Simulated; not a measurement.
# Simulated STM of Rh(110)-(1x2)-Li, shortbridge site, part 2 of 3

What would an STM show on Rh(110)-(1x2)-Li, shortbridge site at several biases?

Plane-wave DFT, PBE-D3(BJ), built-in PAW (the session's first sound run).

So far, work function, upper face (eV): step 2 (relaxing the slab) 2.76.

## (3) Images and spectra

This step: plane-wave DFT, PBE-D3(BJ), built-in PAW; Tersoff-Hamann images.

In the Tersoff-Hamann model the current follows the density of the states between the Fermi level and the bias, at the tip's place. That density is a faint tail, so the mesh is dense, empty bands are added and converged tightly, and narrow windows give the spectrum.

Input file input.yaml:

```yaml
crystal:
  lattice:
    - [7.6, 0.0, 0.0]
    - [0.0, 2.6870057685, 0.0]
    - [0.0, 0.0, 24.7774673823]
  atoms:
    - { symbol: Rh, position: [0.0, 0.0, 0.3430536248] }
    - { symbol: Rh, position: [0.5, 0.0, 0.3430536248] }
    - { symbol: Rh, position: [0.25, 0.5, 0.3972763936] }
    - { symbol: Rh, position: [0.75, 0.5, 0.3972763936] }
    - { symbol: Rh, position: [0.0, 0.0, 0.44795873] }
    - { symbol: Rh, position: [0.5, 0.0, 0.4496075867] }
    - { symbol: Rh, position: [0.2485372648, 0.5, 0.5078685555] }
    - { symbol: Rh, position: [0.7514627352, 0.5, 0.5078685555] }
    - { symbol: Rh, position: [0.0, 0.0, 0.5559474964] }
    - { symbol: Rh, position: [0.5, 0.0, 0.5553624575] }
    - { symbol: Li, position: [0.0, 0.5, 0.6388830639] }
kpoints:
  mp_grid: { grid: [8, 22, 1] }
hamiltonian:
  xc: pbe
  dispersion: d3bj
scf:
  occupations: { method: fermi_dirac, width: 0.05 }
  convergence: { dr2_threshold: 1.0e-09 }
  n_extra_bands: 23
efield:
  axis: 3
  dipole_correction: true
  ramp_position: 0.97
  ramp_width: 0.06
output:
  band_densities:
    - { e_range: [-0.3, 0] }
    - { e_range: [-1.0, 0] }
    - { e_range: [-2.0, 0] }
    - { e_range: [0, 0.3] }
    - { e_range: [0, 1.0] }
    - { e_range: [0, 2.0] }
    - { e_range: [-2.0, -1.8] }
    - { e_range: [-1.8, -1.6] }
    - { e_range: [-1.6, -1.4] }
    - { e_range: [-1.4, -1.2] }
    - { e_range: [-1.2, -1.0] }
    - { e_range: [-1.0, -0.8] }
    - { e_range: [-0.8, -0.6] }
    - { e_range: [-0.6, -0.4] }
    - { e_range: [-0.4, -0.2] }
    - { e_range: [-0.2, 0.0] }
    - { e_range: [0.0, 0.2] }
    - { e_range: [0.2, 0.4] }
    - { e_range: [0.4, 0.6] }
    - { e_range: [0.6, 0.8] }
    - { e_range: [0.8, 1.0] }
    - { e_range: [1.0, 1.2] }
    - { e_range: [1.2, 1.4] }
    - { e_range: [1.4, 1.6] }
    - { e_range: [1.6, 1.8] }
    - { e_range: [1.8, 2.0] }
  band_residual_tolerance: 0.0001
  dos: { projected: true, e_range: [-5, 4] }
  write_potential: true
  write_density: true
  volumetric_format: npy
```

Run with:

```sh
> dft run input.yaml --threads 4 --pin off --max-ram 6144MiB --backend cpu --events-out ev --progress --plain --runs-dir out
```

Numbers of over 12 decimals in the logs are rounded to 6 here.

The log of the run:

```text
[...]
Crystal: 11 atoms, lattice volume = 505.987 Å³
Basis set: ecut = 420 eV, 9975 PW (Γ)
Bands: 110, of which v1, the nominal top of the filled ones, is band 87 counted from 1 (86 counted from 0)
Symmetry: 4 space group operations
[...]
k-points: 60 of 176
[...]
SCF iter   1: F=—  HF=-64232.273988 eV  |F-HF|=—  |Δ(HF+E_count)|=         —  Δρ=1.04e-2  dr2=3.87e0  ethr=1.77e-3  p=0.234 e·Å  D=8.38e-2 V/Å  ΔV_dip=-2.08 eV  dr2_dipole=1.35e0  V_vac-E_F(+/−)=2.38/4.46 eV  ⟨swp⟩=7.9  Hψ=27356  notcnv=0  defer=319
[...]
SCF iter  13: F=-64232.226168 eV  HF=-64232.226168 eV  |F-HF|=8.29e-10  |Δ(HF+E_count)|=   1.40e-8  Δρ=2.27e-7  dr2=7.17e-10  ethr=1.00e-12  p=0.211 e·Å  D=7.55e-2 V/Å  ΔV_dip=-1.87 eV  dr2_dipole=2.71e-12  V_vac-E_F(+/−)=2.75/4.62 eV  ⟨swp⟩=6.3  Hψ=16829  notcnv=0
SCF 1 converged in 13 iterations: F = -64232.226168 eV  dr2 = 7.17e-10
[...]
NSCF: frozen V_eff on 4 k-points
efield: sawtooth ramp at fractional position 0.9700 (kept from the solve that this one continues, or follows in the run), width 0.0600; the density the first Hamiltonian is built on has a dipole p = 0.211 e·Å; the dipole correction subtracts the counter field D = 7.55e-2 V/Å, which shifts the + side's vacuum level by -1.87 eV against the − side's; the planar-averaged density in the ramp window peaks in size at 8.1e-6 e/Å³
[...]
SCF converged after 13 iterations
Free energy (F): -64232.226168 eV
[...]
Internal energy: -64232.063969 eV  (E = F + TS)
E sigma→0 (E₀):  -64232.145069 eV
Entropy (-TS):   -0.162199 eV (-14.745 meV/atom)
Fermi energy:    3.554736 eV
Dipole field:    D = 0.075467 V/Å  (p = 0.211026 e·Å, saw-weighted, corrected)
Work function:   Φ+ = 2.7492 eV   Φ− = 4.6191 eV
[...]
--- Band table (eV; the first three rows and the last of 60) ---
  k-point 0: bands = [... 83 lower, 3.1146, 3.2723, 3.3934, 3.4840, 3.6021, 3.6986, 3.8318, 3.9004, ... 19 higher]
  k-point 1: bands = [... 83 lower, 3.1196, 3.3292, 3.3579, 3.4199, 3.5125, 3.6329, 3.7517, 3.7684, ... 19 higher]
  k-point 2: bands = [... 83 lower, 3.0915, 3.1221, 3.1756, 3.3605, 3.3694, 3.4961, 3.6528, 3.7195, ... 19 higher]
  k-point 59: bands = [... 83 lower, 3.6401, 3.7268, 4.1071, 4.2925, 4.2929, 4.3145, 4.3243, 4.3335, ... 19 higher]
--- Band densities, each state counted as filled ---
  window                                       electrons  max residual (eV)  cut levels
  e_range: [-0.3, 0]                            6.125000             5.0e-6           0
  e_range: [-1, 0]                             17.238636             5.0e-6           0
  e_range: [-2, 0]                             33.329545             5.0e-6           0
  e_range: [0, 0.3]                             5.795455             4.9e-5           0
  e_range: [0, 1]                              16.102273             5.0e-5           0
  e_range: [0, 2]                              19.306818             4.9e-5           0
  e_range: [-2, -1.8]                           2.977273             2.4e-6           0
  e_range: [-1.8, -1.6]                         2.818182             2.8e-6           0
  e_range: [-1.6, -1.4]                         2.965909             2.7e-6           0
  e_range: [-1.4, -1.2]                         3.534091             2.6e-6           0
  e_range: [-1.2, -1]                           3.795455             2.7e-6           0
  e_range: [-1, -0.8]                           3.352273             2.6e-6           0
  e_range: [-0.8, -0.6]                         2.897727             2.2e-6           0
  e_range: [-0.6, -0.4]                         2.977273             2.5e-6           0
  e_range: [-0.4, -0.2]                         3.465909             2.1e-6           0
  e_range: [-0.2, 0]                            4.545455             5.0e-6           0
  e_range: [0, 0.2]                             3.602273             4.9e-5           0
  e_range: [0.2, 0.4]                           3.670455             5.0e-5           0
  e_range: [0.4, 0.6]                           3.511364             4.9e-5           0
  e_range: [0.6, 0.8]                           3.681818             4.4e-5           0
  e_range: [0.8, 1]                             1.636364             3.7e-5           0
  e_range: [1, 1.2]                             0.590909             4.0e-5           0
  e_range: [1.2, 1.4]                           0.625000             3.9e-5           0
  e_range: [1.4, 1.6]                           0.750000             3.3e-5           0
  e_range: [1.6, 1.8]                           0.636364             3.9e-5           0
  e_range: [1.8, 2]                             0.602273             4.3e-5           0
```

Wall time 3.7 min (4 threads of Arm Neoverse V1, shared host); peak memory 3.6 GiB.

The column dr2 measures how far the density is from self-consistency, as an energy; F and HF (Harris–Foulkes) agree once it is small.

This step gave:

| Quantity | Value |
| --- | --- |
| energy at zero smearing | -64232.1451 eV |
| work function, upper face | 2.749 eV |
| work function, lower face | 4.619 eV |
| dipole along the normal | 0.2110 e·Å |
| decay constant at -0.3 V | 0.8287 Å⁻¹ |
| decay constant at -1 V | 0.8584 Å⁻¹ |
| decay constant at -2 V | 0.8808 Å⁻¹ |
| decay constant at +0.3 V | 0.8090 Å⁻¹ |
| decay constant at +1 V | 0.6911 Å⁻¹ |
| step between the vacuum levels | -1.870 eV |

Tip height over the top atom over a1 and a2. Constant current at the density 1.171e-04 e/Å^3, sample bias +0.3 V.

Values in Å, 12 rows by 16 columns, each cell a mean:
```
3.95 3.90 3.78 3.58 3.30 2.93 2.48 2.14 2.06 2.25 2.68 3.08 3.42 3.68 3.84 3.92
3.95 3.90 3.78 3.58 3.30 2.93 2.48 2.14 2.06 2.25 2.68 3.08 3.42 3.68 3.83 3.92
3.94 3.89 3.78 3.58 3.29 2.93 2.48 2.13 2.05 2.25 2.67 3.08 3.42 3.68 3.83 3.92
3.94 3.89 3.78 3.58 3.29 2.93 2.47 2.13 2.05 2.24 2.67 3.08 3.42 3.68 3.83 3.92
3.94 3.89 3.78 3.57 3.29 2.93 2.47 2.13 2.05 2.24 2.67 3.08 3.42 3.67 3.83 3.92
3.94 3.89 3.78 3.57 3.29 2.93 2.47 2.13 2.04 2.24 2.67 3.08 3.42 3.67 3.83 3.92
3.94 3.89 3.78 3.57 3.29 2.93 2.47 2.13 2.04 2.24 2.67 3.08 3.42 3.67 3.83 3.92
3.94 3.89 3.78 3.58 3.29 2.93 2.47 2.13 2.05 2.24 2.67 3.08 3.42 3.68 3.83 3.92
3.94 3.89 3.78 3.58 3.29 2.93 2.48 2.13 2.05 2.25 2.67 3.08 3.42 3.68 3.83 3.92
3.94 3.89 3.78 3.58 3.30 2.93 2.48 2.14 2.05 2.25 2.67 3.08 3.42 3.68 3.83 3.92
3.95 3.90 3.78 3.58 3.30 2.93 2.48 2.14 2.06 2.25 2.68 3.08 3.42 3.68 3.83 3.92
3.95 3.90 3.78 3.58 3.30 2.94 2.48 2.14 2.06 2.25 2.68 3.08 3.42 3.68 3.84 3.93
```
Columns: a1 from 0 to 0.963; rows upwards: a2 from 0 to 0.944.

Tip height over the top atom over a1 and a2. Constant current at the density 9.070e-05 e/Å^3, sample bias -0.3 V.

Ten even steps from '_' (2.01 Å) to '@' (3.94 Å):
```
@@@@@@@@@@%%##**++==--..________..--==++**##%%@@@@@@@@
@@@@@@@@@@%%##**++==--..________..--==++**##%%@@@@@@@@
@@@@@@@@@@%%##**++==--..________..--==++**##%%@@@@@@@@
@@@@@@@@@@%%##**++==--..________..--==++**##%%@@@@@@@@
@@@@@@@@@@%%##**++==--..________..--==++**##%%@@@@@@@@
@@@@@@@@@@%%##**++==--..________..--==++**##%%@@@@@@@@
@@@@@@@@@@%%##**++==--..________..--==++**##%%@@@@@@@@
@@@@@@@@@@%%##**++==--..________..--==++**##%%@@@@@@@@
@@@@@@@@@@%%##**++==--..________..--==++**##%%@@@@@@@@
@@@@@@@@@@%%##**++==--..________..--==++**##%%@@@@@@@@
@@@@@@@@@@%%##**++==--..________..--==++**##%%@@@@@@@@
@@@@@@@@@@%%##**++==--..________..--==++**##%%@@@@@@@@
@@@@@@@@@@%%##**++==--..________..--==++**##%%@@@@@@@@
@@@@@@@@@@%%##**++==--..________..--==++**##%%@@@@@@@@
@@@@@@@@@@%%##**++==--..________..--==++**##%%@@@@@@@@
@@@@@@@@@@%%##**++==--..________..--==++**##%%@@@@@@@@
@@@@@@@@@@%%##**++==--..________..--==++**##%%@@@@@@@@
@@@@@@@@@@%%##**++==--..________..--==++**##%%@@@@@@@@
```
Columns: a1 from 0 to 0.963; rows upwards: a2 from 0 to 0.944.

Tip height over the top atom over a1 and a2. Constant current at the density 1.323e-04 e/Å^3, sample bias -1 V.

Ten even steps from '0' (2.09 Å) to '9' (3.93 Å):
```
999988765431000013456788999
999988765431000013456788999
999988765431000013456788999
999988765421000012456788999
999988765421000012456788999
999988765421000012456788999
999988765421000012456788999
999988765421000012456788999
999988765421000012456788999
999988765421000012456788999
999988765421000012456788999
999988765421000012456788999
999988765421000012456788999
999988765421000012456788999
999988765431000013456788999
999988765431000013456788999
999988765431000013456788999
999988765431000013456788999
```
Columns: a1 from 0 to 0.963; rows upwards: a2 from 0 to 0.944.

Tip height over the top atom over a1 and a2. Constant current at the density 1.584e-04 e/Å^3, sample bias -2 V.

Ten even steps from '_' (2.22 Å) to '@' (3.92 Å):
```
@@@@@@@@%%%%##**++==::..________..::==++**##%%%%@@@@@@
@@@@@@@@%%%%##**++==::..________..::==++**##%%%%@@@@@@
@@@@@@@@%%%%##**++==::..________..::==++**##%%%%@@@@@@
@@@@@@@@%%%%##**++==::..________..::==++**##%%%%@@@@@@
@@@@@@@@%%%%##**++==::..________..::==++**##%%%%@@@@@@
@@@@@@@@%%%%##**++==::..________..::==++**##%%%%@@@@@@
@@@@@@@@%%%%##**++==::..________..::==++**##%%%%@@@@@@
@@@@@@@@%%%%##**++==::..________..::==++**##%%%%@@@@@@
@@@@@@@@%%%%##**++==::..________..::==++**##%%%%@@@@@@
@@@@@@@@%%%%##**++==::..________..::==++**##%%%%@@@@@@
@@@@@@@@%%%%##**++==::..________..::==++**##%%%%@@@@@@
@@@@@@@@%%%%##**++==::..________..::==++**##%%%%@@@@@@
@@@@@@@@%%%%##**++==::..________..::==++**##%%%%@@@@@@
@@@@@@@@%%%%##**++==::..________..::==++**##%%%%@@@@@@
@@@@@@@@%%%%##**++==::..________..::==++**##%%%%@@@@@@
@@@@@@@@%%%%##**++==::..________..::==++**##%%%%@@@@@@
@@@@@@@@%%%%##**++==::..________..::==++**##%%%%@@@@@@
@@@@@@@@%%%%##**++==::..________..::==++**##%%%%@@@@@@
```
Columns: a1 from 0 to 0.963; rows upwards: a2 from 0 to 0.944.

Density over a1 and a2. Constant height 3.5 Å over the top atom, sample bias +0.3 V.

Values in units of 1e-4 e/Å³, 12 rows by 16 columns, each cell a mean:
```
2.5 2.3 1.9 1.3 0.9 0.6 0.4 0.3 0.2 0.3 0.4 0.7 1.1 1.6 2.1 2.4
2.5 2.3 1.9 1.3 0.9 0.6 0.4 0.3 0.2 0.3 0.4 0.7 1.1 1.6 2.0 2.4
2.5 2.3 1.9 1.3 0.9 0.6 0.4 0.3 0.2 0.3 0.4 0.7 1.1 1.6 2.0 2.4
2.5 2.3 1.9 1.3 0.9 0.6 0.4 0.3 0.2 0.3 0.4 0.7 1.1 1.6 2.0 2.4
2.5 2.3 1.9 1.3 0.9 0.6 0.4 0.3 0.2 0.3 0.4 0.7 1.0 1.6 2.0 2.4
2.5 2.3 1.8 1.3 0.9 0.6 0.4 0.3 0.2 0.3 0.4 0.7 1.0 1.6 2.0 2.4
2.5 2.3 1.9 1.3 0.9 0.6 0.4 0.3 0.2 0.3 0.4 0.7 1.0 1.6 2.0 2.4
2.5 2.3 1.9 1.3 0.9 0.6 0.4 0.3 0.2 0.3 0.4 0.7 1.0 1.6 2.0 2.4
2.5 2.3 1.9 1.3 0.9 0.6 0.4 0.3 0.2 0.3 0.4 0.7 1.1 1.6 2.0 2.4
2.5 2.3 1.9 1.3 0.9 0.6 0.4 0.3 0.2 0.3 0.4 0.7 1.1 1.6 2.0 2.4
2.5 2.3 1.9 1.3 0.9 0.6 0.4 0.3 0.2 0.3 0.4 0.7 1.1 1.6 2.1 2.4
2.5 2.3 1.9 1.3 0.9 0.6 0.4 0.3 0.2 0.3 0.4 0.7 1.1 1.6 2.1 2.4
```
Columns: a1 from 0 to 0.963; rows upwards: a2 from 0 to 0.944.

The local density of states 4 A over the top atom by energy, zero at the Fermi level; values in e/(Å³ eV):

```
energy (eV)  mean over the cell  over Li (atom 11)  over Rh (atom 9)
      -1.90              1.3e-6             2.4e-6            2.5e-6
      -1.70              6.3e-6             1.2e-5            1.2e-5
      -1.50              3.5e-6             7.0e-6            7.3e-6
      -1.30              2.1e-5             4.2e-5            4.3e-5
      -1.10              1.6e-5             3.3e-5            3.4e-5
      -0.90              2.6e-5             5.3e-5            5.3e-5
      -0.70              1.5e-5             3.3e-5            3.3e-5
      -0.50              2.4e-5             5.3e-5            5.3e-5
      -0.30              7.0e-5             1.5e-4            1.5e-4
      -0.10              1.5e-4             2.9e-4            2.9e-4
       0.10              1.4e-4             2.9e-4            2.9e-4
       0.30              1.9e-4             3.7e-4            3.7e-4
       0.50              1.5e-4             2.9e-4            3.0e-4
       0.70              7.3e-4            0.00149           0.00149
       0.90             0.00139            0.00291           0.00292
       1.10              8.2e-4            0.00171           0.00171
       1.30              4.4e-4             8.2e-4            8.2e-4
       1.50              5.1e-4            0.00106           0.00107
       1.70              5.3e-4            0.00100           0.00101
       1.90              4.3e-4             5.9e-4            6.0e-4
```

States from 0 to 0.3 eV. Planar mean of the window's density against height over the top atom:

```
height over the top atom (Å)  planar mean of the window's density (e/Å³)
                        1.50                                     0.00185
                        1.75                                     0.00141
                        2.00                                     0.00104
                        2.25                                      7.5e-4
                        2.50                                      5.3e-4
                        2.75                                      3.7e-4
                        3.00                                      2.5e-4
                        3.25                                      1.7e-4
                        3.50                                      1.2e-4
                        3.75                                      7.9e-5
                        4.00                                      5.3e-5
                        4.25                                      3.5e-5
                        4.50                                      2.3e-5
                        4.75                                      1.5e-5
                        5.00                                      9.9e-6
                        5.25                                      6.5e-6
                        5.50                                      4.2e-6
                        5.75                                      2.7e-6
                        6.00                                      1.8e-6
                        6.25                                      1.1e-6
                        6.50                                      7.4e-7
                        6.75                                      4.8e-7
                        7.00                                      3.1e-7
```

Projected DOS per atom over height of the atomic layer and energy from the Fermi level. Layers: Rh2 Rh2 Rh2 Rh2 Rh2 Li from below.

Ten even steps from '0' (0.01 states/eV) to '9' (2.37 states/eV), each cell a mean:
```
000000
100000
110100
110110
000110
100011
101111
223332
778661
976781
864681
856560
956671
935490
854590
977790
778680
564660
794870
343550
376740
268630
```
Columns: height of the atomic layer (Å) from 8.5 to 15.8 (not evenly spaced); rows upwards: energy from the Fermi level (eV) from -4.97 to 3.92.

Band density in the ca plane at fractional y = 0.500, with atoms of Rh and Li within 0.2 Å of it.

Values in Å⁻³, 11 rows by 16 columns, each cell a mean:
```
0.01 0.01 0.00 0.00 0.00 0.01 0.01 0.01 0.00 0.00 0.00 0.00 0.00 0.00 0.00 0.00
0.00 0.01 0.04 0.06 0.01 0.08 0.05 0.01 0.00 0.00 0.00 0.00 0.00 0.00 0.00 0.00
0.00 0.01 0.16 0.26 0.02 0.33 0.24 0.01 0.00 0.00 0.00 0.00 0.00 0.00 0.00 0.00
0.00 0.01 0.06 0.10 0.01 0.11 0.07 0.01 0.00 0.00 0.00 0.00 0.00 0.00 0.00 0.00
0.01 0.01 0.01 0.01 0.00 0.01 0.01 0.01 0.00 0.00 0.00 0.00 0.00 0.00 0.00 0.00
0.01 0.01 0.00 0.00 0.00 0.00 0.01 0.01 0.00 0.00 0.00 0.00 0.00 0.00 0.00 0.00
0.00 0.01 0.01 0.02 0.00 0.02 0.01 0.01 0.00 0.00 0.00 0.00 0.00 0.00 0.00 0.00
0.00 0.01 0.10 0.16 0.01 0.19 0.13 0.01 0.00 0.00 0.00 0.00 0.00 0.00 0.00 0.00
0.00 0.01 0.13 0.22 0.02 0.28 0.19 0.01 0.00 0.00 0.00 0.00 0.00 0.00 0.00 0.00
0.00 0.01 0.02 0.03 0.00 0.04 0.02 0.01 0.00 0.00 0.00 0.00 0.00 0.00 0.00 0.00
0.01 0.01 0.00 0.00 0.00 0.00 0.01 0.01 0.00 0.01 0.00 0.00 0.00 0.00 0.00 0.00
```
Columns run along c (16.0 Å, from fractional 0.27 to 0.92 of the cell), rows up along a (7.6 Å). Atoms in or near the plane, at fractional coordinates: Rh at (0.40, 0.25), Rh at (0.40, 0.75), Rh at (0.51, 0.25), Rh at (0.51, 0.75), Li at (0.64, 0.00).

Band density in the ca plane at fractional y = 0.500, with atoms of Rh and Li within 0.2 Å of it.

Ten steps, logarithmic in the rise over the least value, from '0' (0.00 × 1e-1 Å⁻³) to '9' (9.42 × 1e-1 Å⁻³), each cell a mean:
```
12333221111222111122221112111100000000000000
12232223332111233222222111111000000000000000
11222335763112467532221111110000000000000000
01122457986314689753211111100000000000000000
00112479998425899974211100000000000000000000
00112478987425789864211000000000000000000000
01122346874212578643211100000000000000000000
11222234542111244322221100000000000000000000
12233222211222111222222100000000000000000000
12233321011222101222222110000000000000000000
12233221111222111222222100000000000000000000
11222223332111233222221100000000000000000000
01222335763112366533221100000000000000000000
01122467986314688754211000000000000000000000
00112479998425899974211000000000000000000000
01112468997425899864211111000000000000000000
01122346875213578643211111110000000000000000
11222224542111345322222111111000000000000000
12233222211222111122222111111000000000000000
12333321012222111222221122111100000000000000
```
Columns run along c (16.0 Å, from fractional 0.27 to 0.92 of the cell), rows up along a (7.6 Å). Atoms in or near the plane, at fractional coordinates: Rh at (0.40, 0.25), Rh at (0.40, 0.75), Rh at (0.51, 0.25), Rh at (0.51, 0.75), Li at (0.64, 0.00).

Band density in the ca plane at fractional y = 0.500, with atoms of Rh and Li within 0.2 Å of it.

Ten steps, logarithmic in the rise over the least value, from '0' (0.0 Å⁻³) to '9' (1.5 Å⁻³), each cell a mean:
```
12344321112333222233443222111000000000000000
12333323332222334333333211111000000000000000
11223335764222467543322211110000000000000000
01123457986324689754322111100000000000000000
01123579998535899974321110000000000000000000
01123478987425799864321100000000000000000000
01223346875223578643321100000000000000000000
12233334543222345433332110000000000000000000
12344322222222222233433210000000000000000000
13444321112333211234443210000000000000000000
12344322112333211234443210000000000000000000
12333323332222233333332110000000000000000000
11223345764222467543322100000000000000000000
01123467986324689754221100000000000000000000
01123579998535899974321110000000000000000000
01123468997425799864321111000000000000000000
01223346875223578643322211100000000000000000
12233334543222355433333211110000000000000000
12344322222232222233443211111000000000000000
13444321112333211234443223111000000000000000
```
Columns run along c (16.0 Å, from fractional 0.27 to 0.92 of the cell), rows up along a (7.6 Å). Atoms in or near the plane, at fractional coordinates: Rh at (0.40, 0.25), Rh at (0.40, 0.75), Rh at (0.51, 0.25), Rh at (0.51, 0.75), Li at (0.64, 0.00).

By hand: a state at energy E under a flat barrier decays with κ = 0.512 √(barrier in eV) Å⁻¹. For the window at +0.3 V the mean barrier is 2.75 − (+0.15) = 2.60 eV, so κ = 0.83 Å⁻¹ for states at the zone centre; the fit gives 0.81 Å⁻¹. The two agree.

Over the biases and setpoints the corrugation runs from 1.7 to 1.9 Å.

(Part 2 of 3 ends here.)

[Logs are printed without paths, hosts, clocks, repeated set-up lines and the standing remarks that a program may print on its own settings, such as how far it seeks lower states.]

[Hosts, paths, dates, database ids (printed as entryN), source tags and the programs' standing remarks are cut or masked in the printed files.]
